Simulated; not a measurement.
# The H-GeGe-H chair bilayer (AA) under a gate, part 2 of 4

How does the H-GeGe-H chair bilayer (AA) take up charge from its gate?

Plane-wave DFT, PBE-D3(BJ), built-in PAW.

So far. Step 2 (Relaxing the slab): The lattice constant a goes from 3.960 to 4.046 Å.

### Step 3. Gated layer, added electrons 0, start network

The slab is cut off from its images along the normal. A charged sheet stands for each gate, the layer takes the opposite charge, and a barrier ahead of the sheet keeps electrons from leaking to it. The uncharged case sets the zero; a dense mesh is needed because few carriers fill a small part of the zone.

The cell differs from the one that the last finished run ended in (c 50.840 → 48.595 Å).

Input file input.yaml:

```yaml
crystal:
  lattice:
    - [4.0458113673, 0.0, 0.0]
    - [-2.0229056836, 3.503775423, 0.0]
    - [0.0, 0.0, 48.5946300942]
  atoms:
    - { symbol: H, position: [0.6666666667, 0.3333333333, 0.4105391884] }
    - { symbol: Ge, position: [0.6666666667, 0.3333333333, 0.4424482937] }
    - { symbol: Ge, position: [0.3333333333, 0.6666666667, 0.4575945273] }
    - { symbol: H, position: [0.3333333333, 0.6666666667, 0.4894280615] }
    - { symbol: H, position: [0.6666666667, 0.3333333333, 0.5105719385] }
    - { symbol: Ge, position: [0.6666666667, 0.3333333333, 0.5424054727] }
    - { symbol: Ge, position: [0.3333333333, 0.6666666667, 0.5575517063] }
    - { symbol: H, position: [0.3333333333, 0.6666666667, 0.5894608116] }
  periodic: [true, true, false]
  symmetry: { detect: true }
kpoints:
  mp_grid: { grid: [42, 42, 1] }
  band_path:
    path: [[0, 0, 0], [0.5, 0, 0], [0.33333333, 0.33333333, 0], [0, 0, 0]]
    npoints: 16
hamiltonian:
  xc: pbe
  dispersion: d3bj
scf:
  occupations: { method: fermi_dirac, width: 0.02585 }
  convergence: { dr2_threshold: 1.0e-10 }
output:
  forces: true
  eigenvalues: true
  dos: { projected: true, e_range: [-3, 3], de: 0.01 }
  write_potential: true
  write_density: true
  volumetric_format: npy
  elf: true
external_charges:
  - { charge: 0, barrier: 10, axis: 3, height: 32.145, sigma: 0.25 }
```

Launch:

```sh
$ dft run input.yaml --threads 4 --pin off --max-ram 16384MiB --backend cpu --events-out ev --progress --plain --runs-dir out
```

Numbers of over 12 decimals in the logs are rounded to 6 here.

The program printed:

```text
[...]
Crystal: 8 atoms, lattice volume = 688.859 Å³
Basis set: ecut = 420 eV, 13495 PW (Γ), exchange–correlation on 60×60×720 points (8 copies of the dense FFT grid, shifted against one another)
Bands: 38, of which v1, the nominal top of the filled ones, is band 30 counted from 1 (29 counted from 0)
Symmetry: 6 space group operations
k-points: 169 of 1764 (time reversal used)
[...]
SCF iter   1: F=—  HF=-17243.450388 eV  |F-HF|=—  |Δ(HF+E_count)|=         —  Δρ=8.63e-4  dr2=3.38e-2  ethr=1.77e-3  ⟨swp⟩=12.9  Hψ=39259  notcnv=0  defer=31
[...]
SCF iter  12: F=-17243.442825 eV  HF=-17243.442825 eV  |F-HF|=2.17e-9  |Δ(HF+E_count)|=   4.14e-9  Δρ=2.36e-8  dr2=1.99e-11  ethr=1.00e-12  ⟨swp⟩=7.5  Hψ=33307  notcnv=0
SCF 1 converged in 12 iterations: F = -17243.442825 eV  dr2 = 1.99e-11
[...]
NSCF: frozen V_eff on 49 k-points
[...]
SCF converged after 12 iterations
[...]
Free energy (F): -17243.442825 eV
[...]
Internal energy: -17243.442825 eV  (E = F + TS)
E sigma→0 (E₀):  -17243.442825 eV
Fermi energy:    -4.376637 eV
[...]
--- Forces (eV/Å), atoms and charges each counted from 1 ---
  atom   1  H      0.00000000     0.00000000     0.00050430
  atom   2  Ge    -0.00000000     0.00000000    -0.00019333
  atom   3  Ge     0.00000000    -0.00000000     0.00013988
  atom   4  H     -0.00000000     0.00000000    -0.00068425
  atom   5  H      0.00000000     0.00000000     0.00071857
  atom   6  Ge    -0.00000000     0.00000000    -0.00021851
  atom   7  Ge     0.00000000    -0.00000000     0.00027696
  atom   8  H     -0.00000000    -0.00000000    -0.00099086
  external charge   1     0.00000000     0.00000000     0.00044765
  max |Σ_I F_I| component, the external charges' with the atoms': 3.92e-7 eV/Å
--- Band table (eV; the first three rows and the last of 169) ---
  k-point 0: bands = [... 26 lower, -4.9463, -4.9463, -4.8936, -4.8936, -3.9154, -3.6344, -1.0036, -0.7893, ... 4 higher]
  k-point 1: bands = [... 26 lower, -5.0394, -5.0273, -4.9602, -4.9073, -3.7857, -3.5421, -1.0161, -0.8130, ... 4 higher]
  k-point 2: bands = [... 26 lower, -5.3161, -5.2624, -5.0008, -4.9474, -3.5114, -3.3233, -1.0479, -0.8676, ... 4 higher]
  k-point 168: bands = [... 26 lower, -8.2121, -8.1241, -7.7238, -7.7238, -1.1148, -0.9106, -0.9101, -0.0563, ... 4 higher]
```

Elapsed: 3.5 min, on 4 threads of Arm Neoverse V1, shared host; peak memory 3.2 GiB.

Reading the cycles: dr2 is the Hartree energy of the density residual (eV), the measure of convergence; HF is the Harris–Foulkes estimate of the energy, which meets the free energy F at convergence.

Numbers from this step:

| Quantity | Value |
| --- | --- |
| gap on the k-mesh | 0.9782 eV |
| gap along the path | 0.9782 eV |
| smallest direct gap along the path | 0.9782 eV |
| gap, the smaller of path and mesh | 0.9782 eV |
| potential beyond the upper barrier and gate, less the barrier, from the Fermi level | 4.375 eV |

Running mean over a fixed 2.6 Å (it still follows the layers) of the planar mean; beyond a gate it holds the 10 eV model barrier. Table of electron's electrostatic potential energy less the Fermi level by z:

```
z (Å)  electron's electrostatic potential energy less the Fermi level (eV)
    4                                                                 4.38
    6                                                                 4.38
    8                                                                 4.38
   10                                                                 4.38
   12                                                                 4.38
   14                                                                 4.38
   16                                                                 4.38
   18                                                                 4.33
   20                                                                 1.63
   22                                                                -5.11
   24                                                                 1.80
   26                                                                -3.86
   28                                                                -1.31
   30                                                                 4.08
   32                                                                 8.81
   34                                                                 14.4
   36                                                                 14.4
   38                                                                 14.4
   40                                                                 14.4
   42                                                                 14.4
   44                                                                 14.4
```

The density of states has structure finer than the step of the table below, so its rows give means over 0.2 eV, whole bins alone (the curve runs from -3 to 2.46 eV). Peaks (eV: height): -2.10: 3.55, 1.36: 1.84, 2.01: 2.78.

Density of states against energy, zero at the Fermi level of the run, which the smearing sets inside the gap; means over each step:

```
energy (eV)  density of states (states/eV a cell)
       -2.8                                  3.22
       -2.6                                  2.98
       -2.4                                  2.38
       -2.2                                  2.67
       -2.0                                  2.82
       -1.8                                  1.88
       -1.6                                  1.50
       -1.4                                  1.25
       -1.2                                  1.06
       -1.0                                 0.914
       -0.8                                 0.793
       -0.6                                 0.536
       -0.4                                     0
       -0.2                                     0
        0.0                                     0
        0.2                                     0
        0.4                               0.00155
        0.6                                0.0370
        0.8                                0.0843
        1.0                                 0.127
        1.2                                 0.165
        1.4                                  1.33
        1.6                                  1.88
        1.8                                  2.36
        2.0                                  2.40
        2.2                                  1.79
```

Projected DOS per atom over height of the atomic layer and energy from the Fermi level. Layers: H Ge Ge H H Ge Ge H from below.

Values in states/eV, 22 rows by 8 columns, each cell a mean:
```
0.008 0.365 0.371 0.006 0.006 0.371 0.366 0.008
0.008 0.509 0.528 0.006 0.006 0.528 0.509 0.008
0.007 0.557 0.562 0.006 0.006 0.562 0.557 0.007
0.006 0.440 0.434 0.006 0.006 0.433 0.440 0.006
0.004 0.194 0.195 0.002 0.002 0.194 0.194 0.004
0.000 0.034 0.036 0.000 0.000 0.036 0.034 0.000
0.000 0.022 0.023 0.000 0.000 0.023 0.022 0.000
0.000 0.008 0.008 0.000 0.000 0.008 0.008 0.000
0.000 0.000 0.000 0.000 0.000 0.000 0.000 0.000
0.000 0.000 0.000 0.000 0.000 0.000 0.000 0.000
0.000 0.000 0.000 0.000 0.000 0.000 0.000 0.000
0.000 0.005 0.005 0.000 0.000 0.005 0.005 0.000
0.000 0.158 0.158 0.000 0.000 0.158 0.158 0.000
0.000 0.211 0.212 0.000 0.000 0.212 0.211 0.000
0.001 0.252 0.254 0.001 0.001 0.254 0.252 0.001
0.001 0.305 0.310 0.002 0.002 0.310 0.305 0.001
0.002 0.382 0.390 0.005 0.005 0.390 0.382 0.002
0.005 0.534 0.548 0.012 0.012 0.548 0.534 0.005
0.012 0.690 0.717 0.027 0.027 0.717 0.690 0.012
0.029 0.526 0.569 0.063 0.063 0.569 0.526 0.029
0.124 0.577 0.604 0.196 0.196 0.604 0.577 0.124
0.178 0.632 0.625 0.246 0.245 0.625 0.632 0.178
```
Columns: height of the atomic layer (Å) from 19.9 to 28.6 (not evenly spaced); rows upwards: energy from the Fermi level (eV) from -2.98 to 2.42.

The electronic bands at the labelled points (eV, zero at the Fermi level of the run, which the smearing sets inside the gap):

```
  point  band 27  band 28  band 29  band 30  band 31  band 32  band 33  band 34
      Γ    -0.57    -0.57    -0.52    -0.52     0.46     0.74     3.37     3.59
halfway    -3.14    -2.66    -1.49    -1.43     1.65     1.90     3.40     4.01
      M    -3.46    -3.21    -2.09    -2.03     1.34     1.42     3.09     3.49
halfway    -3.57    -3.24    -2.99    -2.96     2.82     2.97     3.44     3.60
      K    -3.84    -3.75    -3.35    -3.35     3.26     3.47     3.47     4.32
halfway    -3.18    -2.85    -2.17    -2.06     3.10     3.17     3.29     3.37
      Γ    -0.57    -0.57    -0.52    -0.52     0.46     0.74     3.37     3.59
```

Electrostatic potential energy in the ca plane at fractional y = 0.333, with atoms of H and Ge within 0.2 Å of it. With pseudopotentials it is smooth inside the atoms' cores, unlike the true potential.

Values in eV, 6 rows by 16 columns, each cell a mean:
```
  0   0   0   0   0   0   0  -2 -13 -13  -2  -1  -3 -15 -11  -2
  0   0   0   0   0   0  -2 -21 -32 -32  -3  -3 -22 -35 -27  -2
  0   0   0   0   0   0  -1 -13 -28 -28  -3  -2 -14 -32 -24  -2
  0   0   0   0   0   0   0  -1  -8  -8  -2  -1  -2  -9  -7  -2
  0   0   0   0   0   0   0   0  -2  -6  -3  -1  -1  -3  -6  -3
  0   0   0   0   0   0   0  -1  -2  -5  -3  -1  -1  -3  -5  -2
```
Columns run along c (16.0 Å, from fractional 0.26 to 0.59 of the cell; values clipped at the 3rd and 97th percentile), rows up along a (4.0 Å). Atoms in or near the plane, at fractional coordinates: H at (0.41, 0.67), Ge at (0.44, 0.67), H at (0.51, 0.67), Ge at (0.54, 0.67).

ELF in the ca plane at fractional y = 0.333, with atoms of H and Ge within 0.2 Å of it. It is the smooth field of the valence electrons, not physical close to the nuclei.

Ten even steps from '0' (0.00 × 1e-1) to '9' (9.99 × 1e-1), each cell a mean:
```
00000000000000013677643345653100134334566410
00000000000000158999984323453001698632345410
00000000000000379999995100343004999730024420
00000000000001389999995100243005999720013420
00000000000000379999995201343003999731024420
00000000000000147999974334553001588533345410
00000000000000002566533456653100023334566411
00000000000000000011101356542211000124665322
00000000000000000000000245433233000013543323
00000000000000000000001245433232000013544323
00000000000000000011111356642110000125665322
```
Columns run along c (16.0 Å, from fractional 0.26 to 0.59 of the cell), rows up along a (4.0 Å). Atoms in or near the plane, at fractional coordinates: H at (0.41, 0.67), Ge at (0.44, 0.67), H at (0.51, 0.67), Ge at (0.54, 0.67).

Valence density in the ca plane at fractional y = 0.333, with atoms of H and Ge within 0.2 Å of it. It is the smooth field of the valence electrons, not physical close to the nuclei.

Ten steps, logarithmic in the rise over the least value, from '0' (0 e/Å³) to '9' (37 e/Å³), each cell a mean:
```
00000000000000000000000111100000000001111000
00000000000000000000111233110000001113321000
00000000000000000001222587310000122237841000
00000000000000000002322698410000133259952000
00000000000000000001222476310000022236741000
00000000000000000000011222110000001112221000
00000000000000000000000011100000000001111000
00000000000000000000000001100000000000110000
00000000000000000000000000100000000000010000
00000000000000000000000000100000000000010000
00000000000000000000000001100000000000110000
```
Columns run along c (16.0 Å, from fractional 0.26 to 0.59 of the cell), rows up along a (4.0 Å). Atoms in or near the plane, at fractional coordinates: H at (0.41, 0.67), Ge at (0.44, 0.67), H at (0.51, 0.67), Ge at (0.54, 0.67).

The gap, the smaller of path and mesh, is 0.978 eV.

### Step 4. Gated layer, added electrons 1×10¹³ per cm²

Changes to input.yaml since step 3:

```diff
@@ -16,2 +16,3 @@
   symmetry: { detect: true }
+total_charge: -0.014176
 kpoints:
@@ -30,3 +31,2 @@
   eigenvalues: true
-  dos: { projected: true, e_range: [-3, 3], de: 0.01 }
   write_potential: true
@@ -34,4 +34,4 @@
   volumetric_format: npy
-  elf: true
 external_charges:
   - { charge: 0, barrier: 10, axis: 3, height: 32.145, sigma: 0.25 }
+  - { charge: 0.014176, axis: 3, height: 33.645, sigma: 0.5 }
```

The program printed:

```text
[...]
Crystal: 8 atoms, lattice volume = 688.859 Å³
Basis set: ecut = 420 eV, 13495 PW (Γ), exchange–correlation on 60×60×720 points (8 copies of the dense FFT grid, shifted against one another)
Bands: 39, of which v1, the nominal top of the filled ones, is band 30 counted from 1 (29 counted from 0)
Symmetry: 6 space group operations
k-points: 169 of 1764 (time reversal used)
[...]
SCF iter   1: F=—  HF=-17244.460908 eV  |F-HF|=—  |Δ(HF+E_count)|=         —  Δρ=2.44e-2  dr2=3.48e0  ethr=3.10e-3  ⟨swp⟩=13.6  Hψ=40087  notcnv=0
[...]
SCF iter  12: F=-17243.489263 eV  HF=-17243.489263 eV  |F-HF|=5.82e-11  |Δ(HF+E_count)|=  6.62e-10  Δρ=7.34e-8  dr2=2.85e-11  ethr=1.00e-12  ⟨swp⟩=24.4  Hψ=54698  notcnv=0
SCF 1 converged in 12 iterations: F = -17243.489263 eV  dr2 = 2.85e-11
[...]
SCF converged after 12 iterations
Free energy (F): -17243.489263 eV
[...]
Internal energy: -17243.489025 eV  (E = F + TS)
E sigma→0 (E₀):  -17243.489144 eV
Entropy (-TS):   -0.000238 eV (-0.030 meV/atom)
Fermi energy:    -3.135838 eV
[...]
--- Forces (eV/Å), atoms and charges each counted from 1 ---
  atom   1  H      0.00000000    -0.00000000     0.00100349
  atom   2  Ge    -0.00000000     0.00000000     0.01492001
  atom   3  Ge     0.00000000    -0.00000000    -0.02344882
  atom   4  H     -0.00000000    -0.00000000     0.00746343
  atom   5  H      0.00000000    -0.00000000     0.01091528
  atom   6  Ge    -0.00000000     0.00000000     0.01840361
  atom   7  Ge     0.00000000    -0.00000000    -0.05570130
  atom   8  H      0.00000000    -0.00000000     0.02716456
  external charge   1     0.00000000     0.00000000     0.00056294
  external charge   2     0.00000000     0.00000000    -0.00128251
  max |Σ_I F_I| component, the external charges' with the atoms': 6.96e-7 eV/Å
--- Band table (eV; the first three rows and the last of 169) ---
  k-point 0: bands = [... 26 lower, -4.5141, -4.5141, -4.4173, -4.4173, -3.4697, -3.1757, -0.6165, -0.3611, ... 5 higher]
  k-point 1: bands = [... 26 lower, -4.6200, -4.5386, -4.5280, -4.4310, -3.3405, -3.0826, -0.6277, -0.3827, ... 5 higher]
  k-point 2: bands = [... 26 lower, -4.8835, -4.7874, -4.5685, -4.4712, -3.0677, -2.8619, -0.6566, -0.4324, ... 5 higher]
  k-point 168: bands = [... 26 lower, -7.7753, -7.6551, -7.2946, -7.2615, -0.6753, -0.4782, -0.4749, 0.3737, ... 5 higher]
```

Elapsed: 3.2 min, on 4 threads; peak memory 3.2 GiB.

Numbers from this step:

| Quantity | Value |
| --- | --- |
| energy at zero smearing | -17243.4891 eV |
| potential beyond the upper barrier and gate, less the barrier, from the Fermi level | 2.641 eV |

The electronic bands at the labelled points (eV, zero at the Fermi level):

```
  point  band 27  band 28  band 29  band 30  band 31  band 32  band 33  band 34
      Γ    -1.38    -1.38    -1.28    -1.28    -0.33    -0.04     2.52     2.77
halfway    -3.93    -3.45    -2.29    -2.19     0.85     1.11     2.57     3.18
      M    -4.26    -4.00    -2.90    -2.80     0.53     0.65     2.28     2.69
halfway    -4.37    -4.03    -3.81    -3.72     2.02     2.17     2.64     2.80
      K    -4.64    -4.52    -4.16    -4.13     2.46     2.66     2.66     3.51
halfway    -3.97    -3.64    -2.97    -2.83     2.31     2.35     2.50     2.57
      Γ    -1.38    -1.38    -1.28    -1.28    -0.33    -0.04     2.52     2.77
```

Force by atom:

```
atom  x (eV/Å)  y (eV/Å)  z (eV/Å)    size
  H1    0.0000    0.0000    0.0010  0.0010
 Ge2    0.0000    0.0000    0.0149  0.0149
 Ge3    0.0000    0.0000   -0.0234  0.0234
  H4    0.0000    0.0000    0.0075  0.0075
  H5    0.0000    0.0000    0.0109  0.0109
 Ge6    0.0000    0.0000    0.0184  0.0184
 Ge7    0.0000    0.0000   -0.0557  0.0557
  H8    0.0000    0.0000    0.0272  0.0272
```

Against the uncharged case this takes +1.73 V.

### Step 5. Gated layer, added electrons 3×10¹³ per cm²

Changes to input.yaml since step 4:

```diff
@@ -16,3 +16,3 @@
   symmetry: { detect: true }
-total_charge: -0.014176
+total_charge: -0.042527
 kpoints:
@@ -36,2 +36,2 @@
   - { charge: 0, barrier: 10, axis: 3, height: 32.145, sigma: 0.25 }
-  - { charge: 0.014176, axis: 3, height: 33.645, sigma: 0.5 }
+  - { charge: 0.042527, axis: 3, height: 33.645, sigma: 0.5 }
```

The program printed:

```text
[...]
Crystal: 8 atoms, lattice volume = 688.859 Å³
Basis set: ecut = 420 eV, 13495 PW (Γ), exchange–correlation on 60×60×720 points (8 copies of the dense FFT grid, shifted against one another)
Bands: 39, of which v1, the nominal top of the filled ones, is band 30 counted from 1 (29 counted from 0)
Symmetry: 6 space group operations
k-points: 169 of 1764 (time reversal used)
[...]
--- Band table (eV; the first three rows and the last of 169) ---
  k-point 0: bands = [... 26 lower, -3.6722, -3.6722, -3.4566, -3.4566, -2.6043, -2.2489, -0.0925, 0.4735, ... 5 higher]
  k-point 1: bands = [... 26 lower, -3.7822, -3.6860, -3.5747, -3.4704, -2.4777, -2.1525, -0.0945, 0.4660, ... 5 higher]
  k-point 2: bands = [... 26 lower, -4.0410, -3.8292, -3.7265, -3.5107, -2.2108, -1.9257, -0.1005, 0.4436, ... 5 higher]
  k-point 168: bands = [... 26 lower, -6.9312, -6.7019, -6.4190, -6.3398, 0.1852, 0.3702, 0.3733, 1.2284, ... 5 higher]
[key lines of the parts left out:]
SCF converged after 12 iterations
Free energy (F): -17243.536947 eV
Fermi energy:    -1.997773 eV
```

It took 3.3 min on 4 threads; peak memory 3.2 GiB; 13 min of CPU time.

Against the uncharged case this takes +3.83 V.

### Step 6. Gated layer, added electrons 6×10¹³ per cm²

Changes to input.yaml since step 5:

```diff
@@ -16,3 +16,3 @@
   symmetry: { detect: true }
-total_charge: -0.042527
+total_charge: -0.085054
 kpoints:
@@ -36,2 +36,2 @@
   - { charge: 0, barrier: 10, axis: 3, height: 32.145, sigma: 0.25 }
-  - { charge: 0.042527, axis: 3, height: 33.645, sigma: 0.5 }
+  - { charge: 0.085054, axis: 3, height: 33.645, sigma: 0.5 }
```

The program printed:

```text
[...]
Crystal: 8 atoms, lattice volume = 688.859 Å³
Basis set: ecut = 420 eV, 13495 PW (Γ), exchange–correlation on 60×60×720 points (8 copies of the dense FFT grid, shifted against one another)
Bands: 39, of which v1, the nominal top of the filled ones, is band 30 counted from 1 (29 counted from 0)
Symmetry: 6 space group operations
k-points: 169 of 1764 (time reversal used)
[...]
--- Band table (eV; the first three rows and the last of 169) ---
  k-point 0: bands = [... 26 lower, -2.4138, -2.4138, -2.0830, -2.0830, -1.3517, -0.8976, 0.4335, 1.7243, ... 5 higher]
  k-point 1: bands = [... 26 lower, -2.5257, -2.4277, -2.2013, -2.0968, -1.2270, -0.7981, 0.4374, 1.7140, ... 5 higher]
  k-point 2: bands = [... 26 lower, -2.7839, -2.4682, -2.4581, -2.1371, -0.9658, -0.5664, 0.4493, 1.6889, ... 5 higher]
  k-point 168: bands = [... 26 lower, -5.6553, -5.3315, -5.1143, -4.9979, 1.4231, 1.5797, 1.5927, 2.4685, ... 5 higher]
[key lines of the parts left out:]
SCF converged after 13 iterations
Free energy (F): -17243.507673 eV
Fermi energy:    -0.537252 eV
```

The job ended after 3.2 min (4 threads; peak memory 3.2 GiB).

Against the uncharged case this takes +6.67 V.

[end of part 2 of 4]

[Logs are printed without paths, hosts, clocks, repeated set-up lines and the standing remarks that a program may print on its own settings, such as how far it seeks lower states.]

[Hosts, paths, dates, database ids (printed as entryN), source tags and the programs' standing remarks are cut or masked in the printed files.]

[Maps of the electrostatic potential energy from the program leave out the sawtooth potential of an applied field or a dipole correction, so their vacuum need not be flat; planar profiles and work functions include it.]
